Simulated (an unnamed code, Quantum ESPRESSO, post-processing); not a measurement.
# Charging Y(0001), 4 layers, one monolayer of Li on fcc sites, part 3 of 6

How does the Fermi level of Y(0001), 4 layers, one monolayer of Li on fcc sites move as charge is added against a counter-electrode?

Quantum ESPRESSO 7.5; plane-wave DFT, PBE, GBRV ultrasoft pseudopotentials; geometry by the unnamed code with PAW datasets.

So far. Step 4 (Ground state: charge -0.0173 e): More iterations help only where the error still falls; otherwise the mixing, the start or the set-up has to change. Step 5 (SCF with pw.x): The run needed 87 iterations to bring the estimated error under 1e-08 Ry.

### Step 6. SCF with pw.x: charge 0.0173 e

The input, q3.in:

```
&control
  prefix = 'q3'
  outdir = './out'
  pseudo_dir = './pseudo'
  calculation = 'scf'
  tprnfor = .true.
/
&system
  ibrav = 0
  nat = 5
  ntyp = 2
  ecutwfc = 40
  ecutrho = 200
  occupations = 'smearing'
  smearing = 'mv'
  degauss = 0.02
  assume_isolated = 'esm'
  esm_bc = 'bc3'
  tot_charge = 0.0173
/
&electrons
  conv_thr = 1e-08
  mixing_beta = 0.4
  electron_maxstep = 120
  mixing_mode = 'local-TF'
  startingpot = 'file'
/
ATOMIC_SPECIES
  Y   88.9058  y_pbe_v1.4.uspp.F.UPF
  Li  6.9400  li_pbe_v1.4.uspp.F.UPF
CELL_PARAMETERS angstrom
  3.64999999999238 0.00000000000000 0.00000000000000
  1.82499999999619 3.16099272380660 0.00000000000000
  0.00000000000000 0.00000000000000 26.60122500000000
ATOMIC_POSITIONS crystal
  Y   0.666666666667 0.666666666667 -0.142680148695
  Y   -0.000000000000 -0.000000000000 -0.034900337795
  Y   0.666666666667 0.666666666667 0.073535416881
  Y   -0.000000000000 -0.000000000000 0.179478265555
  Li  0.333333333333 0.333333333333 0.278703959628
K_POINTS automatic
  6 6 1 0 0 0
```

Run with:

```bash
> cp -r out/q2.save out/q3.save
> OMP_NUM_THREADS=1 mpirun -n 4 pw.x -nk 2 -in q3.in > q3.out
```

Output:

```text
[banner, memory and clock lines left out]
Program PWSCF v.7.5 starts
[...]
Message from routine setup:
[...]
number of electrons       =        46.98
     number of Kohn-Sham states=           28
     kinetic-energy cutoff     =      40.0000  Ry
     charge density cutoff     =     200.0000  Ry
[...]
number of k points=     7  Marzari-Vanderbilt smearing, width (Ry)=  0.0200
[...]
Dense  grid:    98939 G-vectors     FFT dimensions: (  32,  32, 240)
[...]
The initial density is read from file :
[...]
negative rho (up, down):  1.595E-04 0.000E+00
     Starting wfcs are   57 randomized atomic wfcs
[...]
negative rho (up, down):  3.067E-03 0.000E+00
[...]
estimated scf accuracy    <       7.33240409 Ry
[...]
negative rho (up, down):  1.370E-03 0.000E+00
[...]
estimated scf accuracy    <       0.31166652 Ry
[...]
negative rho (up, down):  9.102E-05 0.000E+00
[...]
estimated scf accuracy    <       0.13635406 Ry
[...]
estimated scf accuracy    <       0.05016257 Ry
[...]
negative rho (up, down):  5.199E-05 0.000E+00
[...]
estimated scf accuracy    <       0.43141306 Ry
[...]
negative rho (up, down):  1.470E-05 0.000E+00
[...]
estimated scf accuracy    <       0.02693088 Ry
[...]
negative rho (up, down):  3.647E-06 0.000E+00
[...]
estimated scf accuracy    <       0.04994587 Ry
[...]
negative rho (up, down):  1.870E-06 0.000E+00
[...]
estimated scf accuracy    <       0.04943695 Ry
[...]
negative rho (up, down):  3.353E-07 0.000E+00
[...]
estimated scf accuracy    <       0.01628912 Ry
[...]
negative rho (up, down):  1.903E-08 0.000E+00
[...]
estimated scf accuracy    <       0.01134699 Ry
[...]
negative rho (up, down):  2.413E-08 0.000E+00
[...]
estimated scf accuracy    <       0.01209137 Ry
[...]
estimated scf accuracy    <       0.03424996 Ry
[...]
negative rho (up, down):  1.788E-04 0.000E+00
[...]
estimated scf accuracy    <       0.00000023 Ry
[...]
negative rho (up, down):  1.796E-04 0.000E+00
[...]
estimated scf accuracy    <       0.00000036 Ry
[...]
negative rho (up, down):  1.794E-04 0.000E+00
[...]
estimated scf accuracy    <       0.00000019 Ry
[...]
negative rho (up, down):  1.787E-04 0.000E+00
[...]
estimated scf accuracy    <       0.00000019 Ry
[...]
negative rho (up, down):  1.792E-04 0.000E+00
[...]
estimated scf accuracy    <       0.00000031 Ry
[...]
negative rho (up, down):  1.763E-04 0.000E+00
[...]
estimated scf accuracy    <       0.00000031 Ry
[...]
negative rho (up, down):  1.787E-04 0.000E+00
[...]
estimated scf accuracy    <       0.00000012 Ry
[...]
negative rho (up, down):  1.777E-04 0.000E+00
[...]
estimated scf accuracy    <       0.00000014 Ry
[...]
negative rho (up, down):  1.770E-04 0.000E+00
[...]
estimated scf accuracy    <       0.00000003 Ry
[...]
negative rho (up, down):  1.744E-04 0.000E+00
[...]
the Fermi energy is    -3.7551 ev
!    total energy              =    -385.64919143 Ry
     estimated scf accuracy    <          9.8E-09 Ry
     smearing contrib. (-TS)   =      -0.00262082 Ry
     internal energy E=F+TS    =    -385.64657061 Ry
[...]
one-electron contribution =  -26343.29759160 Ry
     hartree contribution      =   13158.91290900 Ry
     xc contribution           =    -112.55179441 Ry
     ewald contribution        =   12911.28990639 Ry
     convergence has been achieved in  49 iterations
     negative rho (up, down):  1.744E-04 0.000E+00
[...]
Total force =     0.008416     Total SCF correction =     0.000308
[...]
```

Read from the output:

- Fermi energy: -3.755 eV
- vacuum line at the lower end of the cell, over the Fermi level: 3.299 eV
- slope of the potential above: 0.2701 eV/Å
- vacuum line at the upper end of the cell, over the Fermi level: 3.754 eV

The electrode's potential over the Fermi level goes from 2.647 to 3.754 eV, the far face's from 3.304 to 3.299 eV.

### Step 7. Self-consistent run: charge 0.0346 e

q4.in is the input of step 6 with these lines changed:

```diff
@@ -1,3 +1,3 @@
 &control
-  prefix = 'q3'
+  prefix = 'q4'
   outdir = './out'
@@ -18,3 +18,3 @@
   esm_bc = 'bc3'
-  tot_charge = 0.0173
+  tot_charge = 0.0346
 /
```

Run with:

```bash
> cp -r out/q3.save out/q4.save
> OMP_NUM_THREADS=1 mpirun -n 4 pw.x -nk 2 -in q4.in > q4.out
```

Output:

```text
[banner, memory and clock lines left out]
Program PWSCF v.7.5 starts
[...]
Message from routine setup:
[...]
number of electrons       =        46.97
     number of Kohn-Sham states=           28
     kinetic-energy cutoff     =      40.0000  Ry
     charge density cutoff     =     200.0000  Ry
[...]
number of k points=     7  Marzari-Vanderbilt smearing, width (Ry)=  0.0200
[...]
Dense  grid:    98939 G-vectors     FFT dimensions: (  32,  32, 240)
[...]
The initial density is read from file :
[...]
negative rho (up, down):  1.744E-04 0.000E+00
     Starting wfcs are   57 randomized atomic wfcs
[...]
negative rho (up, down):  2.905E-03 0.000E+00
[...]
estimated scf accuracy    <       7.43277405 Ry
[...]
negative rho (up, down):  1.323E-03 0.000E+00
[...]
estimated scf accuracy    <       0.30444943 Ry
[...]
negative rho (up, down):  8.613E-05 0.000E+00
[...]
estimated scf accuracy    <       0.12800912 Ry
[...]
estimated scf accuracy    <       0.04753918 Ry
[...]
negative rho (up, down):  5.684E-05 0.000E+00
[...]
estimated scf accuracy    <       0.34559192 Ry
[...]
negative rho (up, down):  1.912E-05 0.000E+00
[...]
estimated scf accuracy    <       0.02970758 Ry
[...]
negative rho (up, down):  1.411E-06 0.000E+00
[...]
estimated scf accuracy    <       0.05063974 Ry
[...]
negative rho (up, down):  1.895E-07 0.000E+00
[...]
estimated scf accuracy    <       0.05033353 Ry
[...]
negative rho (up, down):  4.799E-08 0.000E+00
[...]
estimated scf accuracy    <       0.00900978 Ry
[...]
estimated scf accuracy    <       0.01675808 Ry
[...]
estimated scf accuracy    <       0.02735147 Ry
[...]
estimated scf accuracy    <       0.01514723 Ry
[...]
estimated scf accuracy    <       0.00411863 Ry
[...]
estimated scf accuracy    <       0.00852752 Ry
[...]
estimated scf accuracy    <       0.00415567 Ry
[...]
negative rho (up, down):  1.584E-08 0.000E+00
[...]
estimated scf accuracy    <       0.00041300 Ry
[...]
negative rho (up, down):  1.745E-08 0.000E+00
[...]
estimated scf accuracy    <       0.00030054 Ry
[...]
negative rho (up, down):  1.266E-07 0.000E+00
[...]
estimated scf accuracy    <       0.00089062 Ry
[...]
negative rho (up, down):  7.067E-07 0.000E+00
[...]
estimated scf accuracy    <       0.00040404 Ry
[...]
negative rho (up, down):  4.327E-05 0.000E+00
[...]
estimated scf accuracy    <       0.00026458 Ry
[...]
negative rho (up, down):  8.946E-05 0.000E+00
[...]
estimated scf accuracy    <       0.00129947 Ry
[...]
negative rho (up, down):  7.464E-05 0.000E+00
[...]
estimated scf accuracy    <       0.00049895 Ry
[...]
negative rho (up, down):  7.595E-05 0.000E+00
[...]
estimated scf accuracy    <       0.00016735 Ry
[...]
negative rho (up, down):  9.192E-05 0.000E+00
[...]
estimated scf accuracy    <       0.00012264 Ry
[...]
negative rho (up, down):  1.828E-04 0.000E+00
[...]
estimated scf accuracy    <       0.00002326 Ry
[...]
negative rho (up, down):  1.644E-04 0.000E+00
[...]
estimated scf accuracy    <       0.00003767 Ry
[...]
negative rho (up, down):  1.633E-04 0.000E+00
[...]
estimated scf accuracy    <       0.00000557 Ry
[...]
negative rho (up, down):  1.692E-04 0.000E+00
[...]
estimated scf accuracy    <       0.00001077 Ry
[...]
negative rho (up, down):  1.740E-04 0.000E+00
[...]
estimated scf accuracy    <       0.00000499 Ry
[...]
negative rho (up, down):  1.648E-04 0.000E+00
[...]
estimated scf accuracy    <       0.00000354 Ry
[...]
negative rho (up, down):  1.631E-04 0.000E+00
[...]
estimated scf accuracy    <       0.00000209 Ry
[...]
negative rho (up, down):  1.604E-04 0.000E+00
[...]
estimated scf accuracy    <       0.00000145 Ry
[...]
negative rho (up, down):  1.630E-04 0.000E+00
[...]
estimated scf accuracy    <       0.00000095 Ry
[...]
negative rho (up, down):  1.638E-04 0.000E+00
[...]
estimated scf accuracy    <       0.00000067 Ry
[...]
negative rho (up, down):  1.750E-04 0.000E+00
[...]
estimated scf accuracy    <       0.00000046 Ry
[...]
negative rho (up, down):  1.762E-04 0.000E+00
[...]
estimated scf accuracy    <       0.00000022 Ry
[...]
negative rho (up, down):  1.782E-04 0.000E+00
[...]
estimated scf accuracy    <       0.00000018 Ry
[...]
negative rho (up, down):  1.801E-04 0.000E+00
[...]
estimated scf accuracy    <       0.00000004 Ry
[...]
negative rho (up, down):  1.804E-04 0.000E+00
[...]
estimated scf accuracy    <       0.00000004 Ry
[...]
negative rho (up, down):  1.871E-04 0.000E+00
[...]
the Fermi energy is    -4.9082 ev
!    total energy              =    -385.64358061 Ry
     estimated scf accuracy    <          8.7E-09 Ry
     smearing contrib. (-TS)   =      -0.00250175 Ry
     internal energy E=F+TS    =    -385.64107886 Ry
[...]
one-electron contribution =  -26339.33653606 Ry
     hartree contribution      =   13154.95273167 Ry
     xc contribution           =    -112.54718086 Ry
     ewald contribution        =   12911.28990639 Ry
     convergence has been achieved in  40 iterations
     negative rho (up, down):  1.871E-04 0.000E+00
[...]
Total force =     0.008487     Total SCF correction =     0.000395
[...]
```

Numbers from this step:

* Fermi energy: -4.908 eV
* vacuum line at the lower end of the cell, over the Fermi level: 3.306 eV
* slope of the potential above: 0.5397 eV/Å
* vacuum line at the upper end of the cell, over the Fermi level: 4.906 eV

The electrode's potential over the Fermi level goes from 3.754 to 4.906 eV, the far face's from 3.299 to 3.306 eV.

### Step 8. SCF with pw.x: charge 0.0692 e

q5.in is the input of step 7 with these lines changed:

```diff
@@ -1,3 +1,3 @@
 &control
-  prefix = 'q4'
+  prefix = 'q5'
   outdir = './out'
@@ -18,3 +18,3 @@
   esm_bc = 'bc3'
-  tot_charge = 0.0346
+  tot_charge = 0.0692
 /
```

Run with:

```bash
> cp -r out/q4.save out/q5.save
> OMP_NUM_THREADS=1 mpirun -n 4 pw.x -nk 2 -in q5.in > q5.out
```

Output:

```text
[banner, memory and clock lines left out]
Program PWSCF v.7.5 starts
[...]
Message from routine setup:
[...]
number of electrons       =        46.93
     number of Kohn-Sham states=           28
     kinetic-energy cutoff     =      40.0000  Ry
     charge density cutoff     =     200.0000  Ry
[...]
number of k points=     7  Marzari-Vanderbilt smearing, width (Ry)=  0.0200
[...]
Dense  grid:    98939 G-vectors     FFT dimensions: (  32,  32, 240)
[...]
The initial density is read from file :
[...]
negative rho (up, down):  1.870E-04 0.000E+00
     Starting wfcs are   57 randomized atomic wfcs
[...]
negative rho (up, down):  5.361E-03 0.000E+00
[...]
estimated scf accuracy    <      21.99998277 Ry
[...]
negative rho (up, down):  3.045E-03 0.000E+00
[...]
estimated scf accuracy    <       1.63661619 Ry
[...]
negative rho (up, down):  3.426E-04 0.000E+00
[...]
estimated scf accuracy    <       1.10086943 Ry
[...]
negative rho (up, down):  2.588E-07 0.000E+00
[...]
estimated scf accuracy    <       0.43347941 Ry
[...]
negative rho (up, down):  1.999E-03 0.000E+00
[...]
estimated scf accuracy    <      34.01898362 Ry
[...]
negative rho (up, down):  1.471E-03 0.000E+00
[...]
estimated scf accuracy    <       0.40066032 Ry
[...]
negative rho (up, down):  1.458E-03 0.000E+00
[...]
estimated scf accuracy    <       0.48895472 Ry
[...]
negative rho (up, down):  5.245E-04 0.000E+00
[...]
estimated scf accuracy    <       1.47053188 Ry
[...]
negative rho (up, down):  7.814E-05 0.000E+00
[...]
estimated scf accuracy    <       0.68491254 Ry
[...]
negative rho (up, down):  1.016E-04 0.000E+00
[...]
estimated scf accuracy    <       1.19580685 Ry
[...]
negative rho (up, down):  3.378E-05 0.000E+00
[...]
estimated scf accuracy    <       3.80576213 Ry
[...]
negative rho (up, down):  3.177E-04 0.000E+00
[...]
estimated scf accuracy    <       9.59306871 Ry
[...]
negative rho (up, down):  2.124E-05 0.000E+00
[...]
estimated scf accuracy    <       0.00005091 Ry
[...]
negative rho (up, down):  8.037E-05 0.000E+00
[...]
estimated scf accuracy    <       0.00001576 Ry
[...]
negative rho (up, down):  6.396E-05 0.000E+00
[...]
estimated scf accuracy    <       0.00000728 Ry
[...]
negative rho (up, down):  1.734E-04 0.000E+00
[...]
estimated scf accuracy    <       0.00000392 Ry
[...]
negative rho (up, down):  1.784E-04 0.000E+00
[...]
estimated scf accuracy    <       0.00000536 Ry
[...]
negative rho (up, down):  2.094E-04 0.000E+00
[...]
estimated scf accuracy    <       0.00000023 Ry
[...]
negative rho (up, down):  1.840E-04 0.000E+00
[...]
estimated scf accuracy    <       0.00000234 Ry
[...]
negative rho (up, down):  1.856E-04 0.000E+00
[...]
estimated scf accuracy    <       0.00000018 Ry
[...]
negative rho (up, down):  2.029E-04 0.000E+00
[...]
estimated scf accuracy    <       0.00000005 Ry
[...]
negative rho (up, down):  2.073E-04 0.000E+00
[...]
the Fermi energy is    -7.3163 ev
!    total energy              =    -385.62798877 Ry
     estimated scf accuracy    <          9.0E-09 Ry
     smearing contrib. (-TS)   =      -0.00226420 Ry
     internal energy E=F+TS    =    -385.62572457 Ry
[...]
one-electron contribution =  -26331.02016943 Ry
     hartree contribution      =   13146.64195177 Ry
     xc contribution           =    -112.53741331 Ry
     ewald contribution        =   12911.28990639 Ry
     convergence has been achieved in  52 iterations
     negative rho (up, down):  2.073E-04 0.000E+00
[...]
Total force =     0.009068     Total SCF correction =     0.000357
[...]
```

Read from the output:

```
Fermi energy                                                   : -7.316 eV
vacuum line at the lower end of the cell, over the Fermi level : 3.296 eV
slope of the potential above                                   : 1.079 eV/Å
vacuum line at the upper end of the cell, over the Fermi level : 7.313 eV
```

The electrode's potential over the Fermi level goes from 4.906 to 7.313 eV, the far face's from 3.306 to 3.296 eV.

Gauss's law asks for a slope of 180.95 q/A = 1.085 eV/Å in the gap; the run gives 1.079.

Each curve counts from the Fermi level of its own run.

The potential energy (potential at 0 e) oscillates, so the rows of the table below give means over windows of 2.88 Å about each position, cut where the curve ends. Its maxima inside the range that stand out by 2 % of the span (Å: eV): -2.3: 0.943, 0.6: 0.781, 3.3: 0.649, 6.4: 1.56. Its minima: -3.8: -20.4, -0.9: -19.9, 2.0: -19.9, 4.8: -20.2, 7.5: -1.26.

The runs together. Table of potential energy by z; means over each step:

| z (Å) | potential at 0 e (eV) | potential at 0.0173 e (eV) | potential at 0.0346 e (eV) | potential at 0.0692 e (eV) |
| --- | --- | --- | --- | --- |
| -11.86 | 3.30 | 3.30 | 3.31 | 3.30 |
| -8.98 | 3.30 | 3.29 | 3.30 | 3.29 |
| -6.10 | 2.04 | 2.04 | 2.05 | 2.04 |
| -3.22 | -7.54 | -7.54 | -7.54 | -7.54 |
| -0.34 | -7.33 | -7.33 | -7.33 | -7.33 |
| 2.54 | -7.45 | -7.45 | -7.44 | -7.44 |
| 5.42 | -7.07 | -7.07 | -7.06 | -7.04 |
| 8.30 | 0.772 | 0.794 | 0.829 | 0.926 |
| 11.18 | 2.62 | 3.16 | 3.75 | 5.01 |

### Step 9. Potential against charge, and the capacitance

This step gave:

| Quantity | Value |
| --- | --- |
| mean capacitance (straight-line fit) | 2.054 μF/cm² |
| effective gap ε₀/C | 4.312 Å |

Electrode's potential less the Fermi level against charge of the slab:

| charge of the slab (1e13 e/cm²) | electrode's potential less the Fermi level (eV) |
| --- | --- |
| 0.00 | 2.65 |
| 1.50 | 3.75 |
| 3.00 | 4.91 |
| 6.00 | 7.31 |

Differential capacitance against charge of the slab:

| charge of the slab (1e13 e/cm²) | differential capacitance (μF/cm²) |
| --- | --- |
| 0.75 | 2.17 |
| 2.25 | 2.09 |
| 4.50 | 2.00 |

[end of part 3 of 6]

[Logs are printed without paths, hosts, clocks, repeated set-up lines and the standing remarks that a program may print on its own settings, such as how far it seeks lower states.]

[Hosts, paths, dates, database ids (printed as entryN), source tags and the programs' standing remarks are cut or masked in the printed files.]

[Maps of the electrostatic potential energy from the unnamed code leave out the sawtooth potential of an applied field or a dipole correction, so their vacuum need not be flat; planar profiles and work functions include it.]
